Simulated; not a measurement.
Records of electronic-structure calculations. Some values are withheld and marked by numbers in brackets.

### YI3 (model cell, started as ReO3 type): from the cell to its phonons

It takes space group Pm-3m (No. 221, cubic). The conventional cell has a = 5.878 Å, b = 5.878 Å, c = 5.878 Å, α = 90.00°, β = 90.00°, γ = 90.00°. Nearest to Y lie 6 I at 2.94 Å. Nearest to I lie 2 Y at 2.94 Å. Farther neighbours and most contacts between anions are not listed.

```xyz
4
Lattice="5.8781 0.0000 0.0000 0.0000 5.8781 0.0000 0.0000 0.0000 5.8781" Properties=species:S:1:pos:R:3 pbc="T T T"
Y     0.0000    0.0000    0.0000
I     2.9391    0.0000    0.0000
I     0.0000    2.9391    0.0000
I     0.0000    0.0000    2.9391
```

```
method                                                  : DFT LDA, scalar-relativistic, plane waves, PAW; PAW set soft_1
program                                                 : unnamed code
settings of one run                                     : cutoff 420 eV, 6×6×6 k-mesh, 2×2×2 q-mesh, fixed occupations, PAW set soft 1
cost                                                    : 2 runs, 7.6 min in all on 4 threads of Arm Neoverse V2, shared host (the runs of this entry)
notes                                                   : The structure was built from a prototype and need not be the compound’s stable phase. The program’s warnings: vibrations at or below zero. Spin-orbit coupling is left out, which can matter for the heavy elements here. The PAW files were made for PBE and serve the other functionals too. The starting cell was built on a prototype and not taken from a measurement, so the phase need not exist. These are harmonic frequencies at zero temperature: anharmonic shifts, linewidths and thermal expansion are left out.
space group (within 0.01 Å)                             : Pm-3m
volume per atom                                         : 50.8 Å³
gap on the k-mesh                                       : 1.93 eV
highest optical mode at the zone centre (no LO-TO term) : [1]
top of the zone-centre spectrum with the field          : 211 cm⁻¹
lowest optical zone-centre mode                         : 25.4 cm⁻¹
mean high-frequency dielectric constant                 : 4.41
mean static dielectric constant                         : 15.0
largest Born charge (third of the trace)                : 4.94 e
lowest mode on the q mesh (acoustic modes at Γ apart)   : -23.5 cm⁻¹
highest frequency on the path or at a solved wavevector : 211 cm⁻¹
imaginary modes on the 2×2×2 q mesh                     : yes
```

Q: Give the missing entries.

[1] highest optical mode at the zone centre (no LO-TO term) (YI3 (model cell, started as ReO3 type)): 154 cm⁻¹. Without the field, the optical modes at Γ span 25 to 154 cm⁻¹.

[Logs are printed without paths, hosts, clocks, repeated set-up lines and the standing remarks that a program may print on its own settings, such as how far it seeks lower states.]

[Hosts, paths, dates, database ids (printed as entryN), source tags and the programs' standing remarks are cut or masked in the printed files.]
